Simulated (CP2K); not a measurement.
# Near-edge X-ray absorption of 2-formylthiophene by TDDFT

Where do the core excitations of 2-formylthiophene lie (C K edge), and which settings decide that?

Main program and level: CP2K 2026.2; linear-response TDDFT with core-valence separation, all-electron GAPW.

This is a report of a sequence of runs, with most program output left out.

**1. Starting point**

Bond lengths: O1–C2 1.229 Å, C2–C3 1.447 Å, C3–C4 1.381 Å, C4–C5 1.426 Å, C5–C6 1.377 Å, C3–S7 1.710 Å, C6–S7 1.710 Å, C2–H8 1.104 Å, C4–H9 1.084 Å, C5–H10 1.083 Å, C6–H11 1.082 Å. Angles: O1–C2–C3 126.6°, O1–C2–H8 119.0°, C3–C2–H8 114.4°, C2–C3–C4 127.9°, C2–C3–S7 120.4°, C4–C3–S7 111.7°, C3–C4–C5 112.2°, C3–C4–H9 123.8°, C5–C4–H9 124.0°, C4–C5–C6 111.9°, C4–C5–H10 124.7°, C6–C5–H10 123.3°, C5–C6–S7 112.0°, C5–C6–H11 127.9°.

**2. Relaxing the start structure**

The start structure is a rough guess, built from the bonding pattern.

The input, run.inp:

```
&GLOBAL
  PROJECT mol
  RUN_TYPE GEO_OPT
  PRINT_LEVEL LOW
  PREFERRED_DIAG_LIBRARY SCALAPACK
&END GLOBAL
&MOTION
  &GEO_OPT
    OPTIMIZER BFGS
    MAX_ITER 60
    MAX_FORCE 6.0E-4
    MAX_DR 6.0E-3
    RMS_DR 3.0E-3
  &END GEO_OPT
&END MOTION
&FORCE_EVAL
  &DFT
    BASIS_SET_FILE_NAME BASIS_MOLOPT_UZH
    POTENTIAL_FILE_NAME POTENTIAL_UZH
    CHARGE 0
    &MGRID
      CUTOFF 320
      REL_CUTOFF 40
    &END MGRID
    &SCF
      EPS_SCF 1.0E-6
      MAX_SCF 60
    &END SCF
    &XC
      &XC_FUNCTIONAL PBE
      &END XC_FUNCTIONAL
    &END XC
  &END DFT
  &SUBSYS
    &CELL
      ABC 13 13 13
      PERIODIC XYZ
    &END CELL
    &TOPOLOGY
      &CENTER_COORDINATES
      &END CENTER_COORDINATES
    &END TOPOLOGY
    &COORD
      O     2.875400    1.019500    0.557400
      C     2.141300    0.157300    0.079900
      C     0.694400    0.156200    0.084500
      C    -0.155000   -0.796900   -0.443100
      C    -1.528000   -0.461300   -0.251400
      C    -1.677200    0.734400    0.414900
      S    -0.170300    1.443500    0.804300
      H     2.596100   -0.721000   -0.410700
      H     0.184600   -1.695500   -0.944700
      H    -2.363500   -1.065300   -0.584700
      H    -2.597800    1.229200    0.693600
    &END COORD
    &KIND O
      BASIS_SET TZV2P-MOLOPT-PBE-GTH-q6
      POTENTIAL GTH-PBE-q6
    &END KIND
    &KIND C
      BASIS_SET TZV2P-MOLOPT-PBE-GTH-q4
      POTENTIAL GTH-PBE-q4
    &END KIND
    &KIND S
      BASIS_SET TZV2P-MOLOPT-PBE-GTH-q6
      POTENTIAL GTH-PBE-q6
    &END KIND
    &KIND H
      BASIS_SET TZV2P-MOLOPT-PBE-GTH-q1
      POTENTIAL GTH-PBE-q1
    &END KIND
  &END SUBSYS
&END FORCE_EVAL
```

Launch:

```
$ OMP_NUM_THREADS=2 cp2k.psmp -i run.inp -o run.out
```

Wall time 4.7 min (2 threads of Arm Neoverse V1, shared host); peak memory 1.2 GiB.

The optimisation converged. Bond lengths (Å): O1–C2 1.231, C2–C3 1.455, C3–C4 1.390, C3–S7 1.733, C4–C5 1.413, C5–C6 1.383, C6–S7 1.712, C–H 1.087 to 1.118.

**3. C K edge, PBEh(45%), aug-cc-pVDZ**

One atom of each bonding pattern is excited: C2 (bonded to C, O and H), C3 (bonded to 2 C and S), C4 (bonded to 2 C and H), C5 (bonded to 2 C and H) and C6 (bonded to C, S and H).

The input, run.inp:

```
&GLOBAL
  PROJECT mol
  RUN_TYPE ENERGY
  PRINT_LEVEL LOW
  PREFERRED_DIAG_LIBRARY SCALAPACK
&END GLOBAL
&FORCE_EVAL
  &DFT
    BASIS_SET_FILE_NAME EMSL_BASIS_SETS
    POTENTIAL_FILE_NAME POTENTIAL
    AUTO_BASIS RI_XAS MEDIUM
    CHARGE 0
    &MGRID
      CUTOFF 300
      REL_CUTOFF 50
      NGRIDS 5
    &END MGRID
    &QS
      METHOD GAPW
    &END QS
    &POISSON
      PERIODIC NONE
      PSOLVER WAVELET
    &END POISSON
    &SCF
      SCF_GUESS ATOMIC
      EPS_SCF 1.0E-07
      MAX_SCF 60
    &END SCF
    &XC
      &XC_FUNCTIONAL
        &HYB_GGA_XC_PBEH
          _BETA 0.45
        &END HYB_GGA_XC_PBEH
      &END XC_FUNCTIONAL
      &HF
        FRACTION 0.45
        &MEMORY
          MAX_MEMORY 4800
        &END MEMORY
      &END HF
    &END XC
    &XAS_TDP
      &DONOR_STATES
        DEFINE_EXCITED BY_INDEX
        ATOM_LIST 2 3 4 5 6
        STATE_TYPES 1s 1s 1s 1s 1s
        N_SEARCH 11
        LOCALIZE
      &END DONOR_STATES
      TAMM_DANCOFF T
      N_EXCITED 30
      GRID C 150 200
      &KERNEL
        RI_REGION 3
        &XC_FUNCTIONAL
          &HYB_GGA_XC_PBEH
            _BETA 0.45
          &END HYB_GGA_XC_PBEH
        &END XC_FUNCTIONAL
        &EXACT_EXCHANGE
          FRACTION 0.45
        &END EXACT_EXCHANGE
      &END KERNEL
    &END XAS_TDP
    &LOCALIZE
    &END LOCALIZE
  &END DFT
  &SUBSYS
    &CELL
      ABC 14 14 14
      PERIODIC NONE
    &END CELL
    &TOPOLOGY
      &CENTER_COORDINATES
      &END CENTER_COORDINATES
    &END TOPOLOGY
    &COORD
      O     2.868112    1.047159    0.556888
      C     2.150984    0.165534    0.083989
      C     0.696489    0.170204    0.098831
      C    -0.152006   -0.792734   -0.434070
      C    -1.518285   -0.476189   -0.257932
      C    -1.687797    0.725269    0.406032
      S    -0.201052    1.467576    0.816464
      H     2.595412   -0.732291   -0.411750
      H     0.217948   -1.688250   -0.930778
      H    -2.345491   -1.093448   -0.600798
      H    -2.624315    1.207172    0.673124
    &END COORD
    &KIND O
      BASIS_SET aug-cc-pVDZ
      POTENTIAL ALL
    &END KIND
    &KIND C
      BASIS_SET aug-cc-pVDZ
      POTENTIAL ALL
    &END KIND
    &KIND S
      BASIS_SET aug-cc-pVDZ
      POTENTIAL ALL
    &END KIND
    &KIND H
      BASIS_SET aug-cc-pVDZ
      POTENTIAL ALL
    &END KIND
  &END SUBSYS
&END FORCE_EVAL
```

It took 2.1 min on 2 threads; peak memory 2.5 GiB; 3.7 min of CPU time.

201 basis functions. The leading line of an atom is its first one with 35 % of the strongest within 2.5 eV of its lowest line over the strength cut. The first lines with a strength over 0.0015, states within 0.01 eV together:

| atom | energy (eV) | states | strength, one atom |
| --- | --- | --- | --- |
| C2 (bonded to C, O and H) | 281.65 | 1 | 0.0605 |
|  | 286.40 | 1 | 0.0096 |
|  | 286.65 | 1 | 0.0155 |
|  | 287.96 | 1 | 0.0033 |
|  | 288.45 | 1 | 0.0040 |
|  | 288.54 | 1 | 0.0061 |
|  | 289.16 | 1 | 0.0038 |
| C3 (bonded to 2 C and S) | 281.63 | 1 | 0.0283 |
|  | 284.34 | 2 | 0.0638 |
|  | 286.84 | 1 | 0.0021 |
|  | 286.95 | 1 | 0.0018 |
|  | 287.23 | 2 | 0.0020 |
|  | 287.73 | 1 | 0.0058 |
|  | 288.28 | 2 | 0.0022 |
| C4 (bonded to 2 C and H) | 281.02 | 1 | 0.0465 |
|  | 284.34 | 1 | 0.0093 |
|  | 284.81 | 1 | 0.0114 |
|  | 285.72 | 1 | 0.0040 |
|  | 285.84 | 1 | 0.0015 |
|  | 286.10 | 1 | 0.0020 |
|  | 286.60 | 1 | 0.0025 |
| C5 (bonded to 2 C and H) | 281.79 | 1 | 0.0340 |
|  | 282.90 | 1 | 0.0216 |
|  | 284.55 | 1 | 0.0111 |
|  | 285.34 | 1 | 0.0055 |
|  | 285.87 | 1 | 0.0047 |
|  | 285.95 | 1 | 0.0017 |
|  | 286.23 | 1 | 0.0018 |
| C6 (bonded to C, S and H) | 281.43 | 1 | 0.0503 |
|  | 284.91 | 1 | 0.0286 |
|  | 285.21 | 1 | 0.0043 |
|  | 285.37 | 1 | 0.0182 |
|  | 286.34 | 1 | 0.0028 |
|  | 286.41 | 1 | 0.0045 |
|  | 287.47 | 1 | 0.0017 |

On this uncorrected scale the thresholds (GW2X ionisation energy less its shift, from the run below) lie at C2 288.7, C3 287.3, C4 287.0, C5 286.7 and C6 287.5 eV; lines above them are discretised continuum.

Broadened with Gaussians of full width 0.5 eV, alike atoms added (oscillator strength per eV; rows of zeros left out):

| E (eV) | sum | C2 | C3 | C4 |
| --- | --- | --- | --- | --- |
| 280.50 | 0.004 | 0.000 | 0.000 | 0.004 |
| 280.75 | 0.040 | 0.000 | 0.000 | 0.039 |
| 281.00 | 0.101 | 0.001 | 0.001 | 0.086 |
| 281.25 | 0.148 | 0.019 | 0.011 | 0.049 |
| 281.50 | 0.252 | 0.087 | 0.044 | 0.007 |
| 281.75 | 0.240 | 0.102 | 0.045 | 0.000 |
| 282.00 | 0.083 | 0.031 | 0.012 | 0.000 |
| 282.25 | 0.010 | 0.002 | 0.001 | 0.000 |
| 282.50 | 0.007 | 0.000 | 0.000 | 0.000 |
| 282.75 | 0.031 | 0.000 | 0.000 | 0.000 |
| 283.00 | 0.036 | 0.000 | 0.000 | 0.000 |
| 283.25 | 0.011 | 0.000 | 0.000 | 0.000 |
| 283.50 | 0.001 | 0.000 | 0.000 | 0.000 |
| 283.75 | 0.003 | 0.000 | 0.003 | 0.000 |
| 284.00 | 0.039 | 0.000 | 0.034 | 0.005 |
| 284.25 | 0.134 | 0.000 | 0.109 | 0.016 |
| 284.50 | 0.139 | 0.000 | 0.090 | 0.021 |
| 284.75 | 0.097 | 0.000 | 0.019 | 0.023 |
| 285.00 | 0.082 | 0.000 | 0.001 | 0.014 |
| 285.25 | 0.066 | 0.000 | 0.000 | 0.003 |
| 285.50 | 0.052 | 0.000 | 0.003 | 0.006 |
| 285.75 | 0.036 | 0.000 | 0.004 | 0.012 |
| 286.00 | 0.032 | 0.003 | 0.003 | 0.009 |
| 286.25 | 0.046 | 0.019 | 0.003 | 0.005 |
| 286.50 | 0.072 | 0.039 | 0.003 | 0.010 |
| 286.75 | 0.068 | 0.031 | 0.007 | 0.017 |
| 287.00 | 0.036 | 0.008 | 0.009 | 0.011 |
| 287.25 | 0.026 | 0.001 | 0.007 | 0.006 |
| 287.50 | 0.044 | 0.003 | 0.008 | 0.016 |
| 287.75 | 0.058 | 0.008 | 0.011 | 0.022 |
| 288.00 | 0.055 | 0.010 | 0.007 | 0.011 |
| 288.25 | 0.059 | 0.013 | 0.007 | 0.007 |
| 288.50 | 0.059 | 0.020 | 0.007 | 0.010 |
| 288.75 | 0.046 | 0.012 | 0.006 | 0.014 |
| 289.00 | 0.041 | 0.007 | 0.009 | 0.011 |
| 289.25 | 0.045 | 0.008 | 0.019 | 0.007 |
| 289.50 | 0.041 | 0.010 | 0.018 | 0.004 |
| 289.75 | 0.038 | 0.018 | 0.007 | 0.002 |
| 290.00 | 0.051 | 0.015 | 0.007 | 0.003 |
| 290.25 | 0.065 | 0.015 | 0.011 | 0.010 |
| 290.50 | 0.057 | 0.017 | 0.009 | 0.014 |

**4. GW2X correction, C K edge**

Changed: GW2X switched on. The orbitals of the earlier run with this functional and basis are copied in, so most of the SCF is skipped.

Changes to run.inp since step 3:

```diff
@@ -25,3 +25,3 @@
     &SCF
-      SCF_GUESS ATOMIC
+      SCF_GUESS RESTART
       EPS_SCF 1.0E-07
@@ -64,2 +64,4 @@
       &END KERNEL
+      &GW2X
+      &END GW2X
     &END XAS_TDP
```

Run time: 54 s. Hardware: 2 threads; peak memory 2.5 GiB; 94 s of CPU time.

The closing ENERGY line (-664.053 Ha) differs from the SCF total energy (-665.967 Ha); it is printed after the GW2X step and isn't used here.

Against PBEh(45%) in aug-cc-pVDZ, the leading lines move by +6.49 eV (C2, to 288.14), +4.97 eV (C3, to 286.60), +5.62 eV (C4, to 286.64), +5.65 eV (C5, to 287.44) and +5.11 eV (C6, to 286.54).

| atom | GW2X shift (eV) | core ionisation energy (eV) | leading line (eV) | term value (eV) |
| --- | --- | --- | --- | --- |
| C2 | 6.49 | 295.23 | 288.14 | 7.09 |
| C3 | 4.98 | 292.27 | 286.60 | 5.67 |
| C4 | 5.62 | 292.62 | 286.64 | 5.98 |
| C5 | 5.66 | 292.38 | 287.44 | 4.94 |
| C6 | 5.11 | 292.64 | 286.54 | 6.10 |

**5. Another basis, C K edge**

Changed: basis from aug-cc-pVDZ to 6-311G**.

Changes to run.inp since step 3:

```diff
@@ -91,3 +91,3 @@
     &KIND O
-      BASIS_SET aug-cc-pVDZ
+      BASIS_SET 6-311G**
       POTENTIAL ALL
@@ -95,3 +95,3 @@
     &KIND C
-      BASIS_SET aug-cc-pVDZ
+      BASIS_SET 6-311G**
       POTENTIAL ALL
@@ -99,3 +99,3 @@
     &KIND S
-      BASIS_SET aug-cc-pVDZ
+      BASIS_SET 6-311G**
       POTENTIAL ALL
@@ -103,3 +103,3 @@
     &KIND H
-      BASIS_SET aug-cc-pVDZ
+      BASIS_SET 6-311G**
       POTENTIAL ALL
```

Run time: 83 s. Hardware: 2 threads; peak memory 1.8 GiB.

Against PBEh(45%) in aug-cc-pVDZ, the leading lines move by -0.23 eV (C2, to 281.42), -0.23 eV (C3, to 281.40), -0.21 eV (C4, to 280.81), -0.25 eV (C5, to 281.54) and -0.26 eV (C6, to 281.17).

| atom | energy (eV) | states | strength, one atom |
| --- | --- | --- | --- |
| C2 (bonded to C, O and H) | 281.42 | 1 | 0.0618 |
|  | 286.21 | 1 | 0.0116 |
|  | 286.83 | 1 | 0.0234 |
|  | 287.57 | 1 | 0.0029 |
| C3 (bonded to 2 C and S) | 281.40 | 1 | 0.0295 |
|  | 284.06 | 1 | 0.0395 |
|  | 284.36 | 1 | 0.0260 |
|  | 285.80 | 1 | 0.0040 |
| C4 (bonded to 2 C and H) | 280.81 | 1 | 0.0475 |
|  | 284.21 | 1 | 0.0093 |
|  | 284.96 | 1 | 0.0161 |
|  | 285.67 | 1 | 0.0115 |
| C5 (bonded to 2 C and H) | 281.54 | 1 | 0.0354 |
|  | 282.68 | 1 | 0.0219 |
|  | 284.88 | 1 | 0.0209 |
|  | 285.18 | 1 | 0.0082 |
| C6 (bonded to C, S and H) | 281.17 | 1 | 0.0521 |
|  | 284.59 | 1 | 0.0323 |
|  | 285.06 | 1 | 0.0044 |
|  | 285.65 | 1 | 0.0258 |

**6. Full TDDFT, C K edge**

Changed: the Tamm–Dancoff approximation dropped. The orbitals of the earlier run with this functional and basis are copied in, so most of the SCF is skipped.

Changes to run.inp since step 3:

```diff
@@ -25,3 +25,3 @@
     &SCF
-      SCF_GUESS ATOMIC
+      SCF_GUESS RESTART
       EPS_SCF 1.0E-07
@@ -50,3 +50,3 @@
       &END DONOR_STATES
-      TAMM_DANCOFF T
+      TAMM_DANCOFF F
       N_EXCITED 30
```

It took 50 s on 2 threads; peak memory 2.4 GiB.

Against PBEh(45%) in aug-cc-pVDZ, the leading lines stay where they were.

**7. A changed run, C K edge**

In this try the input is made faulty on purpose, to show what that does.

Changes to run.inp since step 3:

```diff
@@ -91,3 +91,3 @@
     &KIND O
-      BASIS_SET aug-cc-pVDZ
+      BASIS_SET 3-21G*
       POTENTIAL ALL
@@ -95,3 +95,3 @@
     &KIND C
-      BASIS_SET aug-cc-pVDZ
+      BASIS_SET 3-21G*
       POTENTIAL ALL
@@ -99,3 +99,3 @@
     &KIND S
-      BASIS_SET aug-cc-pVDZ
+      BASIS_SET 3-21G*
       POTENTIAL ALL
@@ -103,3 +103,3 @@
     &KIND H
-      BASIS_SET aug-cc-pVDZ
+      BASIS_SET 3-21G*
       POTENTIAL ALL
```

Run time: 52 s. Hardware: 2 threads; peak memory 1.5 GiB.

The input has a fault: the basis is far too small. Against PBEh(45%) in aug-cc-pVDZ, the leading lines move by -1.18 eV (C2, to 280.47), -1.32 eV (C3, to 280.31), -1.29 eV (C4, to 279.73), -1.32 eV (C5, to 280.47) and -1.43 eV (C6, to 280.00); the strength of C2's goes from 0.0605 to 0.0559. The next line of C2 over the strength cut lies 4.67 eV higher, against 4.75.

| atom | energy (eV) | states | strength, one atom |
| --- | --- | --- | --- |
| C2 (bonded to C, O and H) | 280.47 | 1 | 0.0559 |
|  | 285.14 | 1 | 0.0112 |
|  | 286.24 | 1 | 0.0069 |
|  | 286.89 | 1 | 0.0196 |
| C3 (bonded to 2 C and S) | 280.31 | 1 | 0.0285 |
|  | 282.89 | 1 | 0.0369 |
|  | 283.48 | 1 | 0.0212 |
|  | 285.00 | 1 | 0.0050 |
| C4 (bonded to 2 C and H) | 279.73 | 1 | 0.0437 |
|  | 283.27 | 1 | 0.0086 |
|  | 284.20 | 1 | 0.0067 |
|  | 285.20 | 1 | 0.0046 |
| C5 (bonded to 2 C and H) | 280.47 | 1 | 0.0342 |
|  | 281.71 | 1 | 0.0191 |
|  | 284.04 | 1 | 0.0076 |
|  | 284.94 | 1 | 0.0255 |
| C6 (bonded to C, S and H) | 280.00 | 1 | 0.0469 |
|  | 283.30 | 1 | 0.0318 |
|  | 284.02 | 1 | 0.0043 |
|  | 285.50 | 1 | 0.0211 |

**8. The C K edge level by level**

| level | exact exchange (%) | C2 (eV) | C3 (eV) | C4 (eV) | C5 (eV) | C6 (eV) |
| --- | --- | --- | --- | --- | --- | --- |
| PBEh(45%) | 45 | 281.65 | 281.63 | 281.02 | 281.79 | 281.43 |
| PBEh(45%) + GW2X | 45 | 288.14 | 286.60 | 286.64 | 287.44 | 286.54 |

Leading lines.

**9. What came out**

| Property | Result |
| --- | --- |
| C 1s ionisation energy, PBEh(45%) + GW2X | C2 295.23, C3 292.27, C4 292.62, C5 292.38 and C6 292.64 eV |
| C K edge, leading lines, PBEh(45%) + GW2X | C2 288.14 eV, C3 286.60 eV, C4 286.64 eV, C5 287.44 eV and C6 286.54 eV |

At PBEh(45%) + GW2X the leading lines run from C6 (bonded to C, S and H) to C2 (bonded to C, O and H) over 1.60 eV. Not shown: PBE at the C K edge, which gave a spurious low root or one that runs against the share of exact exchange. Lines are vertical, at one geometry, with no vibrational structure. GW2X ionisation energies and lines can be off by 1 to 2 eV either way, and a good line position may hide errors that cancel. These values hold no scalar relativity, about 0.1 eV for C 1s. Rydberg lines, and the discretised continuum above threshold, depend on the basis and the box.

[Logs are printed without paths, hosts, clocks, repeated set-up lines and the standing remarks that a program may print on its own settings, such as how far it seeks lower states.]

[Hosts, paths, dates, database ids (printed as entryN), source tags and the programs' standing remarks are cut or masked in the printed files.]
